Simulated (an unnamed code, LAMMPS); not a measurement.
# Relaxing glassy 57SiO2-36ZnO-7P2O5 (mol %) (128 atoms), part 3 of 3

Aim: bring glassy 57SiO2-36ZnO-7P2O5 (mol %) (128 atoms) to a nearby minimum of the energy and see what moves.

unnamed code; Kohn-Sham DFT, PBE, PAW (set soft_2), plane waves.

The cell: 25 Si, 16 Zn, 6 P and 81 O. The quench rate of 25 K/ps is many orders above laboratory rates. The starting topology of bonds comes from the classical model. The Brillouin zone is sampled at Γ only, in a cell whose shortest periodic width is 12 Å.

So far, density (g/cm³): step 5 (structure statistics after relaxation) 2.98.

**6. Single point at the relaxed geometry**

The electronic structure is read at the final geometry, in a run of its own.

Input file input.yaml:

```yaml
crystal:
  lattice:
    - [12.1583, 0.0, 0.0]
    - [0.0, 12.1583, 0.0]
    - [0.0, 0.0, 12.1583]
  atoms:
    - { symbol: Si, position: [0.05326, 0.30831, 0.56604] }
    - { symbol: Si, position: [0.82114, 0.36421, 0.66207] }
    - { symbol: Si, position: [0.32522, 0.4026, 0.81696] }
    - { symbol: Si, position: [0.55961, 0.58823, 0.44327] }
    - { symbol: Si, position: [0.81736, 0.18486, 0.28499] }
    - { symbol: Si, position: [0.99109, 0.09808, 0.68247] }
    - { symbol: Si, position: [0.16586, 0.50546, 0.24381] }
    - { symbol: Si, position: [0.53551, 0.96463, 0.20573] }
    - { symbol: Si, position: [0.66904, 0.92416, 0.7877] }
    - { symbol: Si, position: [0.48279, 0.75251, 0.84173] }
    - { symbol: Si, position: [0.95959, 0.76115, 0.50075] }
    - { symbol: Si, position: [0.90618, 0.23929, 0.85778] }
    - { symbol: Si, position: [0.46763, 0.3651, 0.37467] }
    - { symbol: Si, position: [0.28365, 0.85604, 0.94452] }
    - { symbol: Si, position: [0.10808, 0.36761, 0.93866] }
    - { symbol: Si, position: [0.04836, 0.29281, 0.30428] }
    - { symbol: Si, position: [0.41003, 0.59099, 0.64556] }
    - { symbol: Si, position: [0.75566, 0.2709, 0.06359] }
    - { symbol: Si, position: [0.05932, 0.78778, 0.90608] }
    - { symbol: Si, position: [0.54422, 0.63676, 0.06991] }
    - { symbol: Si, position: [0.3924, 0.16785, 0.74499] }
    - { symbol: Si, position: [0.44207, 0.75498, 0.2891] }
    - { symbol: Si, position: [0.35842, 0.04754, 0.51467] }
    - { symbol: Si, position: [0.85661, 0.76227, 0.74099] }
    - { symbol: Si, position: [0.66764, 0.25138, 0.48742] }
    - { symbol: Zn, position: [0.11165, 0.91651, 0.53305] }
    - { symbol: Zn, position: [0.7946, 0.53957, 0.09533] }
    - { symbol: Zn, position: [0.57199, 0.41393, 0.94242] }
    - { symbol: Zn, position: [0.77049, 0.93435, 0.27664] }
    - { symbol: Zn, position: [0.84712, 0.0069, 0.48931] }
    - { symbol: Zn, position: [0.74175, 0.79168, 0.12096] }
    - { symbol: Zn, position: [0.23338, 0.7048, 0.43921] }
    [... 90 atom lines left out ...]
    - { symbol: O, position: [0.15629, 0.27034, 0.01044] }
    - { symbol: O, position: [0.92997, 0.62995, 0.08113] }
    - { symbol: O, position: [0.30785, 0.6194, 0.56191] }
    - { symbol: O, position: [0.31759, 0.10389, 0.40604] }
    - { symbol: O, position: [0.37687, 0.15214, 0.60515] }
    - { symbol: O, position: [0.27063, 0.45338, 0.18539] }
kpoints:
  mp_grid: { grid: [1, 1, 1] }
hamiltonian:
  xc: pbe
scf:
  occupations: { method: fermi_dirac, width: 0.025 }
output:
  forces: true
  stress: true
  populations: true
  dos:
    method: { smearing: { sigma: 0.1 } }
    de: 0.1
    projected: { site_lists: { O: [O], P: [P], Si: [Si], Zn: [Zn] } }
  eigenvalues: true
  write_density: true
  write_potential: true
  volumetric_format: npy
  elf: true
```

On the command line:

```bash
> dft run input.yaml --threads 4 --pin off --max-ram 8192MiB --backend cpu --events-out ev --progress --plain --runs-dir out
```

Numbers of over 12 decimals in the logs are rounded to 6 here.

Output:

```text
[...]
Crystal: 128 atoms, lattice volume = 1797.292 Å³
Basis set: ecut = 420 eV, 35033 PW (Γ), exchange–correlation on 180×180×180 points (8 copies of the dense FFT grid, shifted against one another)
Bands: 532, of which v1, the nominal top of the filled ones, is band 404 counted from 1 (403 counted from 0)
Symmetry: 1 space group operations
[...]
k-points: 1
[...]
SCF iter   1: F=—  HF=-119585.306840 eV  |F-HF|=—  |Δ(HF+E_count)|=         —  Δρ=2.29e-3  dr2=1.43e-1  ethr=1.77e-3  ⟨swp⟩=6.0  Hψ=2425  notcnv=0  defer=107
[...]
SCF iter  10: F=-119585.298763 eV  HF=-119585.298763 eV  |F-HF|=1.76e-8  |Δ(HF+E_count)|=   2.16e-8  Δρ=1.71e-6  dr2=5.15e-8  ethr=1.24e-11  ⟨swp⟩=21.0  Hψ=5332  notcnv=0
SCF 1 converged in 10 iterations: F = -119585.298763 eV  dr2 = 5.15e-8
[...]
WARN: The input density's exchange-correlation potential varies sharply where the density is thin. Do not read a vacuum level from v_tot or v_xc, or from such a field of the output density. On a cell that repeats whose density bears no net charge and no dipole along the vacuum's axis use v_es (v_loc + v_h of the components); [...]
SCF converged after 10 iterations
Free energy (F): -119585.298763 eV
[...]
Internal energy: -119585.298763 eV  (E = F + TS)
E sigma→0 (E₀):  -119585.298763 eV
Fermi energy:    4.551546 eV
[...]
--- Forces (eV/Å), atoms counted from 1 ---
  atom   1  Si    -0.00120877     0.00205444     0.00231163
  atom   2  Si     0.00352931    -0.00351398    -0.00123828
  atom   3  Si     0.00297472     0.00542211     0.00359036
  atom   4  Si    -0.00259681    -0.00177463    -0.00176848
  atom   5  Si    -0.00608481     0.00313223    -0.01025895
  atom   6  Si    -0.00628193    -0.00167349     0.00826539
  atom   7  Si    -0.00100430     0.00090560    -0.00157052
  atom   8  Si    -0.00057225     0.00346401     0.00920442
  atom   9  Si     0.00523792    -0.00220700     0.00875841
  atom  10  Si    -0.00043721    -0.00187535    -0.00737642
  atom  11  Si     0.00246083     0.00450455     0.00305827
  atom  12  Si     0.00549521     0.00659278     0.00534353
  atom  13  Si    -0.00327874     0.00296856    -0.00421044
  atom  14  Si     0.00326074    -0.00717296    -0.01147001
[...]
atom 127  O      0.00291913    -0.00088815    -0.00322807
  atom 128  O     -0.01151085     0.00177277     0.01256132
  max |Σ_I F_I| component: 5.79e-5 eV/Å
--- Stress (GPa, compression-positive) ---
       -1.061456      -1.184495       0.792569
       -1.184495       1.255968       0.226367
        0.792571       0.226368      -0.007995
  P = ⅓ Tr σ = 0.0622 GPa (0.622 kbar)
--- Band table (eV) ---
[...]
--- Löwdin populations: 128 sites ---
  site symbol       q [e]
     0     Si      2.2622
     1     Si      2.2002
     2     Si      2.2591
[...]
127      O      6.9717
  spilling = 0.012430 (of n_electrons = 808.000000)
```

The job ended after 48 s (4 threads of Arm Neoverse V2, shared host; peak memory 2.8 GiB; 3.1 min of CPU time).

The program notes that the exchange-correlation potential is rough where the density is thin.

The run gave:

| Quantity | Value |
| --- | --- |
| free energy | -119585.2988 eV |
| free energy per atom | -934.2601 eV/atom |
| SCF cycles | 10 |
| pressure | 0.06217 GPa |
| r.m.s. force component | 0.0048 eV/Å |
| longest force | 0.02303 eV/Å |
| Fermi energy | 4.552 eV |
| gap (highest filled to lowest empty level) | 3.138 eV |
| spilling of the projection | 0.01243 |

Löwdin charges by element and coordination (they lack the spilled electrons, 0.078 e an atom on average):

```
element  coordination  atoms  mean charge (e)  spread   least    most
      O           all     81           -0.870  0.0949   -1.02  -0.745
      O             2     56           -0.828  0.0745  -0.977  -0.745
      O             3     24           -0.961  0.0656   -1.02  -0.792
      O             4      1           -1.000       0  -1.000  -1.000
      P           all      6             2.19  0.0217    2.17    2.22
     Si           all     25             1.73  0.0472    1.64    1.80
     Zn           all     16             1.50  0.0137    1.48    1.52
     Zn             3      1             1.48       0    1.48    1.48
     Zn             4     14             1.50  0.0127    1.48    1.52
     Zn             5      1             1.52       0    1.52    1.52
```

Density of states as counts of states in windows of 1 eV (from the Fermi level), total and the larger projections:

```
from (eV)  to (eV)  total   O p  Zn d
      -10       -9   19.8  13.4   0.6
       -9       -8   31.9  21.0   3.4
       -8       -7   69.5  37.7  21.7
       -7       -6  114.8  33.5  74.1
       -6       -5   91.2  48.9  32.4
       -5       -4   94.8  73.6  12.2
       -4       -3   95.4  81.7   7.9
       -3       -2   83.9  75.3   5.2
       -2       -1   16.3  14.7   1.0
       -1        1    0.0   0.0   0.0
        1        2    2.0   0.2   0.0
        2        3    5.7   0.8   0.0
        3        4   12.8   1.8   0.1
        4        5   19.7   2.2   0.0
```

Between -24 and -10 eV lie 190 more states.

The levels nearest the highest filled one (over half full), pooled over k-points and spins:

```
level less the highest filled one (eV)  occupation
                                -0.331           2
                                -0.314           2
                                -0.260           2
                                -0.189           2
                                -0.137           2
                                     0           2
                                  3.14           0
                                  3.85           0
                                  4.43           0
                                  4.54           0
                                  4.69           0
                                  4.91           0
```

Mean Löwdin charges: O -0.87, P +2.19, Si +1.73, Zn +1.50 e (they miss 1.2 % of the electrons, so they add up to more than the cell's charge).

A closer look about P43, one of the 6 P atoms: 10 atoms, nearest first, numbered in the order of the input, with positions taken from that point.

```
atom      x      y      z  distance (Å)  bonds  Löwdin charge (e)
 P43   0.00   0.00   0.00          0.00      4               2.20
O119   0.25   1.49  -0.09          1.52      2              -0.91
O110   0.93  -0.73   0.97          1.53      2              -0.93
O109  -1.48  -0.33   0.32          1.55      3              -0.96
 O64   0.17  -0.59  -1.47          1.60      2              -0.78
Si19   0.78  -1.57  -2.60          3.14      4               1.79
Zn36   2.58  -1.66   0.74          3.16      4               1.51
Zn39   1.61   2.88  -0.12          3.30      4               1.52
Zn29  -2.73   0.21   1.90          3.34      4               1.50
Zn31  -3.08  -1.52   0.01          3.44      4               1.50
```

The column of bonds counts only the pairs O-Si within 2.08 Å, O-Zn within 2.50 Å, O-P within 1.98 Å; other neighbours, such as metal atoms beside each other in a compound, aren't counted, and periodic images can show an atom twice.

**7. Summary of results**

| Quantity | Value |
| --- | --- |
| energy change in the relaxation | -88.43 meV/atom |
| r.m.s. displacement | 0.3386 Å |
| largest displacement | 1.199 Å |
| free energy per atom | -934.2601 eV/atom |
| pressure | 0.06217 GPa |
| r.m.s. force component | 0.0048 eV/Å |
| gap (highest filled to lowest empty level) | 3.138 eV |
| wall time of the 3 DFT runs | 9 min |

**Reading.** Relaxation lowers the energy by 88.4 meV/atom and moves atoms by 0.34 Å r.m.s.; the r.m.s. force component goes from 1.4 to 0.0048 eV/Å. By the final cutoffs 4 of 189 bonded pairs parted and 3 joined. From the first step to the last the energy fell by 11.319 eV, and the largest move was 1.20 Å (Zn34). The O-P bonds change most in mean length: from 1.526 Å (spread 0.027) to 1.554 Å (spread 0.035). With the cutoffs above, 69 % of O atoms have 2, all P atoms have 4, all Si atoms have 4 and 88 % of Zn atoms have 4 bonded neighbours. Counting bonds to Si and P alone, not to Zn, 53 % of the oxygens join two of these atoms and 47 % one. The highest filled and lowest empty levels differ by 3.14 eV (at Γ alone); a semilocal functional tends to put such gaps too low. In a disordered cell it changes from sample to sample, and tail or defect levels can set it.

Caveats: The network of bonds at the start is that of the classical potential that made the cell; in DFT 4 of its 189 bonded pairs passed out of the cutoffs and 3 came within them.

[Logs are printed without paths, hosts, clocks, repeated set-up lines and the standing remarks that a program may print on its own settings, such as how far it seeks lower states.]

[Hosts, paths, dates, database ids (printed as entryN), source tags and the programs' standing remarks are cut or masked in the printed files.]
